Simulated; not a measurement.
# Stack of 1T-VSSe under Ta2CS2 MXene, shifted by two thirds of the diagonal in a perpendicular field, part 2 of 3

Aim: how the stack of 1T-VSSe under Ta2CS2 MXene, shifted by two thirds of the diagonal screens a field along its normal, and what the field does to its bands. A positive field points along +c.

Plane-wave DFT, PBEsol-D3(BJ), built-in PAW (the session's first sound run).

So far. Step 2 (Relaxing the slab): The lattice constant a goes from 3.238 to 3.200 Å.

**3. Atoms held, field 0, start network**

A sawtooth potential applies the field, turning back in the middle of the vacuum. With the dipole correction the typed value is the field outside the slab. The induced dipole is small, so the SCF threshold is tight.

The cell differs from the one that the last finished run ended in (c 55.982 → 29.347 Å).

input.yaml

```yaml
crystal:
  lattice:
    - [3.1997339982, 0.0, 0.0]
    - [-1.5998669991, 2.7710509278, 0.0]
    - [0.0, 0.0, 29.3473115761]
  atoms:
    - { symbol: Se, position: [0.6666666667, 0.3333333333, 0.3066720431] }
    - { symbol: V, position: [0.0, 0.0, 0.3620771976] }
    - { symbol: S, position: [0.3333333333, 0.6666666667, 0.4095187107] }
    - { symbol: S, position: [0.0, 0.0, 0.5011688896] }
    - { symbol: Ta, position: [0.3333333333, 0.6666666667, 0.5567212372] }
    - { symbol: C, position: [0.6666666667, 0.3333333333, 0.5972590895] }
    - { symbol: Ta, position: [0.0, 0.0, 0.6376361481] }
    - { symbol: S, position: [0.3333333333, 0.6666666667, 0.6933279569] }
kpoints:
  mp_grid: { grid: [18, 18, 1] }
  band_path:
    path: [[0, 0, 0], [0.5, 0, 0], [0.33333333, 0.33333333, 0], [0, 0, 0]]
    npoints: 16
hamiltonian:
  xc: pbesol
  dispersion: d3bj
scf:
  occupations: { method: fermi_dirac, width: 0.05 }
  convergence: { dr2_threshold: 1.0e-10 }
efield:
  axis: 3
  dipole_correction: true
  ramp_position: 0.97
  ramp_width: 0.06
  amplitude: 0
output:
  dos: { projected: true, e_range: [-6, 5] }
  bader: true
  write_potential: true
  write_density: true
  volumetric_format: npy
  elf: true
```

Started as:

```console
$ dft run input.yaml --threads 4 --pin off --max-ram 12288MiB --backend cpu --events-out ev --progress --plain --runs-dir out
```

Numbers of over 12 decimals in the logs are rounded to 6 here.

The log of the run:

```text
[...]
Crystal: 8 atoms, lattice volume = 260.212 Å³
Basis set: ecut = 420 eV, 5163 PW (Γ)
Bands: 47, of which v1, the nominal top of the filled ones, is band 39 counted from 1 (38 counted from 0)
Symmetry: 6 space group operations
[...]
k-points: 37 of 324 (time reversal used)
[...]
SCF iter   1: F=—  HF=-30834.201188 eV  |F-HF|=—  |Δ(HF+E_count)|=         —  Δρ=6.63e-3  dr2=6.15e-1  ethr=1.77e-3  p=-0.054 e·Å  D=-3.78e-2 V/Å  ΔV_dip=1.11 eV  dr2_dipole=1.53e-1  V_vac-E_F(+/−)=5.80/4.69 eV  ⟨swp⟩=8.9  Hψ=8041  notcnv=0  defer=3
efield: sawtooth ramp at fractional position 0.9700 (set: `efield.ramp_position`, or a place that a band, a saddle search or an elastic batch's reference lends), width 0.0600; the density the first Hamiltonian is built on has a dipole p = -0.054 e·Å; the dipole correction subtracts the counter field D = -3.78e-2 V/Å, which shifts the + side's vacuum level by +1.11 eV against the − side's; the planar-averaged density in the ramp window peaks in size at 3.3e-5 e/Å³
[...]
SCF iter   2: F=—  HF=-30834.238703 eV  |F-HF|=—  |Δ(HF+E_count)|=   3.75e-2  Δρ=8.34e-3  dr2=8.34e-1  ethr=7.99e-4  p=0.017 e·Å  D=1.17e-2 V/Å  ΔV_dip=-0.34 eV  dr2_dipole=3.34e-2  V_vac-E_F(+/−)=4.79/5.13 eV  ⟨swp⟩=3.8  Hψ=3233  notcnv=0  defer=38
[...]
SCF iter  12: F=-30834.131700 eV  HF=-30834.131700 eV  |F-HF|=4.37e-11  |Δ(HF+E_count)|=  1.60e-10  Δρ=8.90e-8  dr2=2.18e-11  ethr=1.00e-12  p=-0.020 e·Å  D=-1.36e-2 V/Å  ΔV_dip=0.40 eV  dr2_dipole=2.82e-13  V_vac-E_F(+/−)=5.37/4.97 eV  ⟨swp⟩=10.3  Hψ=5347  notcnv=0
SCF 1 converged in 12 iterations: F = -30834.131700 eV  dr2 = 2.18e-11
[...]
NSCF: frozen V_eff on 49 k-points
efield: sawtooth ramp at fractional position 0.9700 (kept from the solve that this one continues, or follows in the run), width 0.0600; the density the first Hamiltonian is built on has a dipole p = -0.020 e·Å; the dipole correction subtracts the counter field D = -1.36e-2 V/Å, which shifts the + side's vacuum level by +0.40 eV against the − side's; the planar-averaged density in the ramp window peaks in size at 9.4e-6 e/Å³
[...]
SCF converged after 12 iterations
Free energy (F): -30834.131700 eV
[...]
Internal energy: -30834.104495 eV  (E = F + TS)
E sigma→0 (E₀):  -30834.118097 eV
Entropy (-TS):   -0.027204 eV (-3.401 meV/atom)
Fermi energy:    3.563411 eV
Dipole field:    D = -0.013622 V/Å  (p = -0.019588 e·Å, saw-weighted, corrected)
Work function:   Φ+ = 5.3743 eV   Φ− = 4.9746 eV
Levels:          The Fermi level and band energies are counted from a zero that moves with the ramp; work functions are not
[...]
--- Band table (eV; the first three rows and the last of 37) ---
  k-point 0: bands = [... 35 lower, 3.2659, 3.4517, 3.4517, 3.5033, 3.5033, 4.1286, 4.4759, 4.4759, ... 4 higher]
  k-point 1: bands = [... 35 lower, 3.1400, 3.2647, 3.3416, 3.6596, 3.7292, 4.0455, 4.5732, 4.6083, ... 4 higher]
  k-point 2: bands = [... 35 lower, 2.6281, 2.8997, 3.0824, 3.6257, 3.9966, 4.1750, 4.7401, 4.7461, ... 4 higher]
  k-point 36: bands = [... 35 lower, 0.6667, 0.8147, 4.3482, 4.4740, 4.4808, 4.5951, 4.6116, 4.6228, ... 4 higher]
--- Bader charges: 8 sites ---
  site symbol  charge [e]  shift [e]
     0     Se     -0.5734     0.0008
     1      V      1.3062     0.0022
     2      S     -0.7353     0.0014
     3      S     -0.8185     0.0025
     4     Ta      1.7726     0.0040
     5      C     -1.9083     0.0031
     6     Ta      1.7791     0.0040
     7      S     -0.8225     0.0025
  estimated error of the sums over rays = 7.6e-4 e
```

The job ended after 40 s (4 threads of Intel Xeon Platinum 8375C at 2.90GHz (Ice Lake), shared host; peak memory 1 GiB; 2.6 min of CPU time).

Numbers from this step:

```
energy at zero smearing        : -30834.1181 eV
work function, upper face      : 5.374 eV
work function, lower face      : 4.975 eV
dipole along the normal        : -0.01959 e·Å
step between the vacuum levels : 0.3998 eV
```

Running mean over a fixed 2.8 Å (it still follows the layers) of the planar mean; the ramp of the sawtooth is left out. The electron's electrostatic potential energy less the Fermi level by z:

z (Å), electron's electrostatic potential energy less the Fermi level (eV) and a bar from the least value:
```
      3.5        5.0 #############################
      4.0        5.0 #############################
      4.5        5.0 #############################
      5.0        5.0 #############################
      5.5        5.0 #############################
      6.0        4.9 #############################
      6.5        4.7 #############################
      7.0        3.8 ############################
      7.5        2.1 #########################
      8.0        0.2 ######################
      8.5       -1.6 ###################
      9.0       -3.8 ###############
      9.5       -6.0 ############
     10.0       -7.1 ##########
     10.5       -7.6 ##########
     11.0       -7.9 #########
     11.5       -7.1 ##########
     12.0       -4.9 ##############
     12.5       -2.7 #################
     13.0       -1.8 ###################
     13.5       -1.7 ###################
     14.0       -2.0 ##################
     14.5       -3.7 ################
     15.0       -7.3 ##########
     15.5      -10.3 #####
     16.0      -11.2 ####
     16.5      -11.7 ###
     17.0      -12.6 ##
     17.5      -13.6 
     18.0      -12.7 #
     18.5      -11.7 ###
     19.0      -11.2 ####
     19.5      -10.4 #####
     20.0       -7.7 #########
     20.5       -3.9 ###############
     21.0       -1.3 ###################
     21.5        0.9 #######################
     22.0        3.3 ###########################
     22.5        4.9 #############################
     23.0        5.3 ##############################
     23.5        5.4 ##############################
     24.0        5.4 ##############################
     24.5        5.4 ##############################
     25.0        5.4 ##############################
     25.5        5.4 ##############################
     26.0        5.4 ##############################
```

The density of states has structure finer than the step of the table below, so its rows give means over 0.2 eV, whole bins alone (the curve runs from -6 to 1.99 eV). Peaks (eV: height): -5.23: 12.3, -4.81: 13.7, -4.70: 11.7, -4.04: 11.9, -2.66: 16.1, -2.47: 11.3, 1.39: 11.7.

Density of states against energy, zero at the Fermi level; means over each step:

energy (eV), density of states (states/eV a cell) and a bar from the least value:
```
     -5.8        5.4 #############
     -5.6        3.6 ######
     -5.4        3.5 ######
     -5.2        7.3 #####################
     -5.0        6.6 ##################
     -4.8        9.5 ##############################
     -4.6        7.4 #####################
     -4.4        3.9 #######
     -4.2        6.3 #################
     -4.0        5.1 ############
     -3.8        3.8 #######
     -3.6        5.6 ##############
     -3.4        6.3 #################
     -3.2        5.4 #############
     -3.0        6.7 ###################
     -2.8        7.5 ######################
     -2.6        8.7 ###########################
     -2.4        8.1 ########################
     -2.2        6.4 #################
     -2.0        3.9 ########
     -1.8        3.0 ####
     -1.6        3.9 ########
     -1.4        3.6 ######
     -1.2        3.3 #####
     -1.0        2.6 ##
     -0.8        2.1 
     -0.6        3.0 ####
     -0.4        2.4 #
     -0.2        2.8 ###
      0.0        3.5 ######
      0.2        3.3 #####
      0.4        2.6 ##
      0.6        2.0 
      0.8        3.5 ######
      1.0        7.4 ######################
      1.2        5.1 ############
      1.4        7.6 ######################
      1.6        2.5 ##
      1.8        2.6 ##
```

Projected DOS per atom over height of the atomic layer and energy from the Fermi level. Layers: Se V S S Ta C Ta S from below.

Values in states/eV, 22 rows by 8 columns, each cell a mean:
```
0.06 0.20 0.04 0.14 1.12 0.30 1.14 0.15
0.48 3.24 0.34 0.10 0.60 0.15 0.63 0.12
0.88 3.74 0.57 0.14 0.44 0.09 0.44 0.14
0.32 1.31 0.19 0.15 0.38 0.07 0.37 0.16
0.15 0.89 0.15 0.24 0.45 0.11 0.42 0.25
0.21 1.78 0.31 0.20 0.31 0.09 0.29 0.19
0.18 1.12 0.22 0.15 0.24 0.09 0.24 0.14
0.17 0.58 0.13 0.28 0.44 0.13 0.45 0.27
0.57 0.49 0.29 0.37 0.32 0.18 0.32 0.36
0.80 0.44 0.50 0.55 0.27 0.22 0.30 0.57
0.85 0.39 0.67 0.38 0.22 0.09 0.20 0.35
1.14 0.53 0.83 1.13 0.57 0.18 0.53 1.00
1.09 1.09 1.28 1.43 0.62 0.26 0.67 1.66
0.93 1.33 1.49 1.23 0.55 0.21 0.43 1.14
0.82 0.88 0.90 0.81 0.53 0.20 0.46 1.04
0.81 0.62 0.75 0.67 0.47 0.22 0.47 0.90
0.71 0.46 0.64 0.84 0.55 0.42 0.58 0.77
0.66 0.42 0.59 0.58 0.66 0.51 0.70 0.63
0.79 0.44 0.82 0.61 1.39 2.56 1.54 0.98
1.27 0.54 1.29 0.89 0.66 0.94 0.79 0.89
0.42 0.31 0.87 0.63 0.39 0.36 0.29 0.28
0.38 0.27 0.52 0.92 0.75 0.85 0.69 0.72
```
Columns: height of the atomic layer (Å) from 9 to 20.3 (not evenly spaced); rows upwards: energy from the Fermi level (eV) from -5.96 to 1.96.

The electronic bands at the labelled points (eV, zero at the Fermi level):

```tsv
point	band 36	band 37	band 38	band 39	band 40	band 41	band 42	band 43
Γ	-0.30	-0.11	-0.11	-0.06	-0.06	0.57	0.91	0.91
halfway	-1.60	-1.59	-1.00	-0.34	1.03	1.06	1.29	1.37
M	-2.32	-1.48	-0.99	-0.79	1.01	1.49	1.53	2.82
halfway	-2.67	-2.39	-0.79	0.18	1.09	1.32	2.01	2.34
K	-2.90	-2.75	0.78	0.91	0.92	1.03	1.05	1.06
halfway	-2.15	-1.52	-0.47	-0.14	0.09	0.82	1.41	2.07
Γ	-0.30	-0.11	-0.11	-0.06	-0.06	0.57	0.91	0.91
```

ELF in the ca plane at fractional y = 0.000, with atoms of V and S and Ta within 0.2 Å of it. It is the smooth field of the valence electrons, not physical close to the nuclei.

Ten even steps from '0' (0.00) to '9' (0.92), each cell a mean:
```
00000000000000000012213787412101698337742221
00000000000000001234542343235410389888621233
00000000000000024677774112478751036775211246
00000000000000136787776334788873001222123246
00000000000000125777775323688862013443122246
00000000000000012456663121366631168887411245
00000000000000000123322676323210599778732232
00000000000000000001113777411101797116742221
```
Columns run along c (16.0 Å, from fractional 0.06 to 0.61 of the cell), rows up along a (3.2 Å). Atoms in or near the plane, at fractional coordinates: V at (0.36, 0.00), S at (0.50, 0.00).

Valence density in the ca plane at fractional y = 0.000, with atoms of V and S and Ta within 0.2 Å of it. It is the smooth field of the valence electrons, not physical close to the nuclei.

Ten steps, logarithmic in the rise over the least value, from '0' (0 e/Å³) to '9' (14 e/Å³), each cell a mean:
```
00000000000000000001124898521100134444321112
00000000000000000012223455322110123443322222
00000000000000000122322222232211012222223333
00000000000000000123332212233221001112234333
00000000000000000123332212233211001122233333
00000000000000000112222333222210113333222222
00000000000000000011223677421100134444321122
00000000000000000001125899621100234234321112
```
Columns run along c (16.0 Å, from fractional 0.06 to 0.61 of the cell), rows up along a (3.2 Å). Atoms in or near the plane, at fractional coordinates: V at (0.36, 0.00), S at (0.50, 0.00).

Electrostatic potential energy in the ca plane at fractional y = 0.000, with atoms of V and S and Ta within 0.2 Å of it. With pseudopotentials it is smooth inside the atoms' cores, unlike the true potential.

Values in eV, 5 rows by 16 columns, each cell a mean:
```
  4 -22 -19   5   7 -19 -22   2   2 -27 -30   2   8   9   9   9
 -1  -2  -2   2   7   3  -1  -6  -1  -5  -6   1   6   9   9   9
 -6   3   2  -1   7   7   3 -13  -4   2   2  -2   5   9   9   9
  2  -9  -7   4   7  -3  -6  -3   0 -12 -14   2   7   9   9   9
  4 -23 -21   5   7 -22 -25   3   2 -30 -33   2   8   9   9   9
```
Columns run along c (16.0 Å, from fractional 0.30 to 0.85 of the cell; values clipped at the 3rd and 97th percentile), rows up along a (3.2 Å). Atoms in or near the plane, at fractional coordinates: V at (0.36, 0.00), S at (0.50, 0.00), Ta at (0.64, 0.00).

The work function of the upper face is 5.37 eV.

**4. Atoms held, field 0.05 V/Å**

Changes to input.yaml since step 3:

```diff
@@ -30,6 +30,4 @@
   ramp_width: 0.06
-  amplitude: 0
+  amplitude: 0.05
 output:
-  dos: { projected: true, e_range: [-6, 5] }
-  bader: true
   write_potential: true
@@ -37,2 +35 @@
   volumetric_format: npy
-  elf: true
```

The log of the run:

```text
[...]
Crystal: 8 atoms, lattice volume = 260.212 Å³
Basis set: ecut = 420 eV, 5163 PW (Γ)
Bands: 47, of which v1, the nominal top of the filled ones, is band 39 counted from 1 (38 counted from 0)
Symmetry: 6 space group operations
[...]
k-points: 37 of 324 (time reversal used)
[...]
k-point 0: bands = [... 35 lower, 3.2650, 3.4489, 3.4489, 3.5020, 3.5020, 4.1250, 4.4705, 4.4705, ... 4 higher]
  k-point 1: bands = [... 35 lower, 3.1393, 3.2605, 3.3374, 3.6576, 3.7287, 4.0430, 4.5679, 4.6033, ... 4 higher]
  k-point 2: bands = [... 35 lower, 2.6231, 2.8989, 3.0780, 3.6220, 3.9960, 4.1740, 4.7356, 4.7410, ... 4 higher]
  k-point 36: bands = [... 35 lower, 0.6579, 0.8110, 4.3461, 4.4700, 4.4756, 4.5937, 4.6113, 4.6197, ... 4 higher]
[key lines of the parts left out:]
SCF converged after 13 iterations
Free energy (F): -30834.131542 eV
Fermi energy:    3.559740 eV
Dipole field:    D = 0.009246 V/Å  (p = 0.013295 e·Å, saw-weighted, corrected)
```

The job ended after 22 s (4 threads; peak memory 0.94 GiB).

The dipole is 0.0133 e·Å, 0.0329 e·Å from its value without field.

**5. Single point, field -0.05 V/Å**

Changes to input.yaml since step 4:

```diff
@@ -30,3 +30,3 @@
   ramp_width: 0.06
-  amplitude: 0.05
+  amplitude: -0.05
 output:
```

The log of the run:

```text
[...]
Crystal: 8 atoms, lattice volume = 260.212 Å³
Basis set: ecut = 420 eV, 5163 PW (Γ)
Bands: 47, of which v1, the nominal top of the filled ones, is band 39 counted from 1 (38 counted from 0)
Symmetry: 6 space group operations
[...]
k-points: 37 of 324 (time reversal used)
[...]
k-point 0: bands = [... 35 lower, 3.2666, 3.4542, 3.4542, 3.5047, 3.5047, 4.1321, 4.4812, 4.4812, ... 4 higher]
  k-point 1: bands = [... 35 lower, 3.1407, 3.2689, 3.3456, 3.6615, 3.7294, 4.0479, 4.5783, 4.6132, ... 4 higher]
  k-point 2: bands = [... 35 lower, 2.6330, 2.9004, 3.0868, 3.6292, 3.9970, 4.1759, 4.7444, 4.7510, ... 4 higher]
  k-point 36: bands = [... 35 lower, 0.6755, 0.8182, 4.3501, 4.4779, 4.4859, 4.5963, 4.6118, 4.6257, ... 4 higher]
[key lines of the parts left out:]
SCF converged after 13 iterations
Free energy (F): -30834.133501 eV
Fermi energy:    3.566941 eV
Dipole field:    D = -0.036490 V/Å  (p = -0.052474 e·Å, saw-weighted, corrected)
```

Run time: 19 s. Hardware: 4 threads; peak memory 0.98 GiB; 74 s of CPU time.

The dipole is -0.0525 e·Å, -0.0329 e·Å from its value without field.

**6. Atoms held, field 0.1 V/Å**

Changes to input.yaml since step 5:

```diff
@@ -28,5 +28,5 @@
   dipole_correction: true
-  ramp_position: 0.97
-  ramp_width: 0.06
-  amplitude: -0.05
+  ramp_position: 0.9574
+  ramp_width: 0.0801
+  amplitude: 0.1
 output:
```

The log of the run:

```text
[...]
Crystal: 8 atoms, lattice volume = 260.212 Å³
Basis set: ecut = 420 eV, 5163 PW (Γ)
Bands: 47, of which v1, the nominal top of the filled ones, is band 39 counted from 1 (38 counted from 0)
Symmetry: 6 space group operations
[...]
k-points: 37 of 324 (time reversal used)
[...]
k-point 0: bands = [... 35 lower, 3.2691, 3.4509, 3.4509, 3.5057, 3.5057, 4.1263, 4.4700, 4.4700, ... 4 higher]
  k-point 1: bands = [... 35 lower, 3.1435, 3.2612, 3.3381, 3.6606, 3.7332, 4.0454, 4.5675, 4.6032, ... 4 higher]
  k-point 2: bands = [... 35 lower, 2.6231, 2.9031, 3.0784, 3.6233, 4.0003, 4.1778, 4.7360, 4.7409, ... 4 higher]
  k-point 36: bands = [... 35 lower, 0.6540, 0.8123, 4.3489, 4.4710, 4.4753, 4.5972, 4.6159, 4.6216, ... 4 higher]
[key lines of the parts left out:]
SCF converged after 13 iterations
Free energy (F): -30834.133030 eV
Fermi energy:    3.561009 eV
Dipole field:    D = 0.032119 V/Å  (p = 0.046188 e·Å, saw-weighted, corrected)
```

It took 19 s on 4 threads; peak memory 0.98 GiB.

The dipole is 0.0462 e·Å, 0.0658 e·Å from its value without field.

**7. Single point, field 0.2 V/Å**

Changes to input.yaml since step 6:

```diff
@@ -30,3 +30,3 @@
   ramp_width: 0.0801
-  amplitude: 0.1
+  amplitude: 0.2
 output:
```

The log of the run:

```text
[...]
Crystal: 8 atoms, lattice volume = 260.212 Å³
Basis set: ecut = 420 eV, 5163 PW (Γ)
Bands: 47, of which v1, the nominal top of the filled ones, is band 39 counted from 1 (38 counted from 0)
Symmetry: 6 space group operations
[...]
k-points: 37 of 324 (time reversal used)
[...]
k-point 0: bands = [... 35 lower, 3.2707, 3.4481, 3.4481, 3.5068, 3.5068, 4.1223, 4.4624, 4.4624, ... 4 higher]
  k-point 1: bands = [... 35 lower, 3.1452, 3.2560, 3.3331, 3.6598, 3.7357, 4.0438, 4.5603, 4.5965, ... 4 higher]
  k-point 2: bands = [... 35 lower, 2.6165, 2.9048, 3.0728, 3.6193, 4.0024, 4.1789, 4.7303, 4.7341, ... 4 higher]
  k-point 36: bands = [... 35 lower, 0.6396, 0.8082, 4.3477, 4.4663, 4.4683, 4.5978, 4.6184, 4.6190, ... 4 higher]
[key lines of the parts left out:]
SCF converged after 13 iterations
Free energy (F): -30834.140939 eV
Fermi energy:    3.557027 eV
Dipole field:    D = 0.077879 V/Å  (p = 0.111992 e·Å, saw-weighted, corrected)
```

The job ended after 20 s (4 threads; peak memory 0.98 GiB; 77 s of CPU time).

The dipole is 0.112 e·Å, 0.132 e·Å from its value without field.

**8. Atoms held, field 0.3 V/Å**

Changes to input.yaml since step 7:

```diff
@@ -28,6 +28,8 @@
   dipole_correction: true
-  ramp_position: 0.9574
-  ramp_width: 0.0801
-  amplitude: 0.2
+  ramp_position: 0.955
+  ramp_width: 0.085
+  amplitude: 0.3
 output:
+  dos: { projected: true, e_range: [-6, 5] }
+  bader: true
   write_potential: true
@@ -35 +37,2 @@
   volumetric_format: npy
+  elf: true
```

The log of the run:

```text
[...]
Crystal: 8 atoms, lattice volume = 260.212 Å³
Basis set: ecut = 420 eV, 5163 PW (Γ)
Bands: 47, of which v1, the nominal top of the filled ones, is band 39 counted from 1 (38 counted from 0)
Symmetry: 6 space group operations
[...]
k-points: 37 of 324 (time reversal used)
[...]
--- Bader charges: 8 sites ---
  site symbol  charge [e]  shift [e]
     0     Se     -0.5873     0.0008
     1      V      1.3056     0.0022
     2      S     -0.7353     0.0014
     3      S     -0.8184     0.0025
     4     Ta      1.7721     0.0040
     5      C     -1.9078     0.0031
     6     Ta      1.7804     0.0040
     7      S     -0.8094     0.0025
  estimated error of the sums over rays = 7.7e-4 e
[key lines of the parts left out:]
SCF converged after 13 iterations
Free energy (F): -30834.155432 eV
Fermi energy:    3.552221 eV
Dipole field:    D = 0.123666 V/Å  (p = 0.177834 e·Å, saw-weighted, corrected)
```

The job ended after 38 s (4 threads; peak memory 1 GiB).

The dipole is 0.178 e·Å, 0.197 e·Å from its value without field.

[end of part 2 of 3]

[Logs are printed without paths, hosts, clocks, repeated set-up lines and the standing remarks that a program may print on its own settings, such as how far it seeks lower states.]

[Hosts, paths, dates, database ids (printed as entryN), source tags and the programs' standing remarks are cut or masked in the printed files.]

[Maps of the electrostatic potential energy from the program leave out the sawtooth potential of an applied field or a dipole correction, so their vacuum need not be flat; planar profiles and work functions include it.]

[The density of states shown here was stored with 400 of the rows of the run's finer table, so its peaks can read low, often by over a quarter, or be missed, and its means over a window can be off by a tenth or more.]
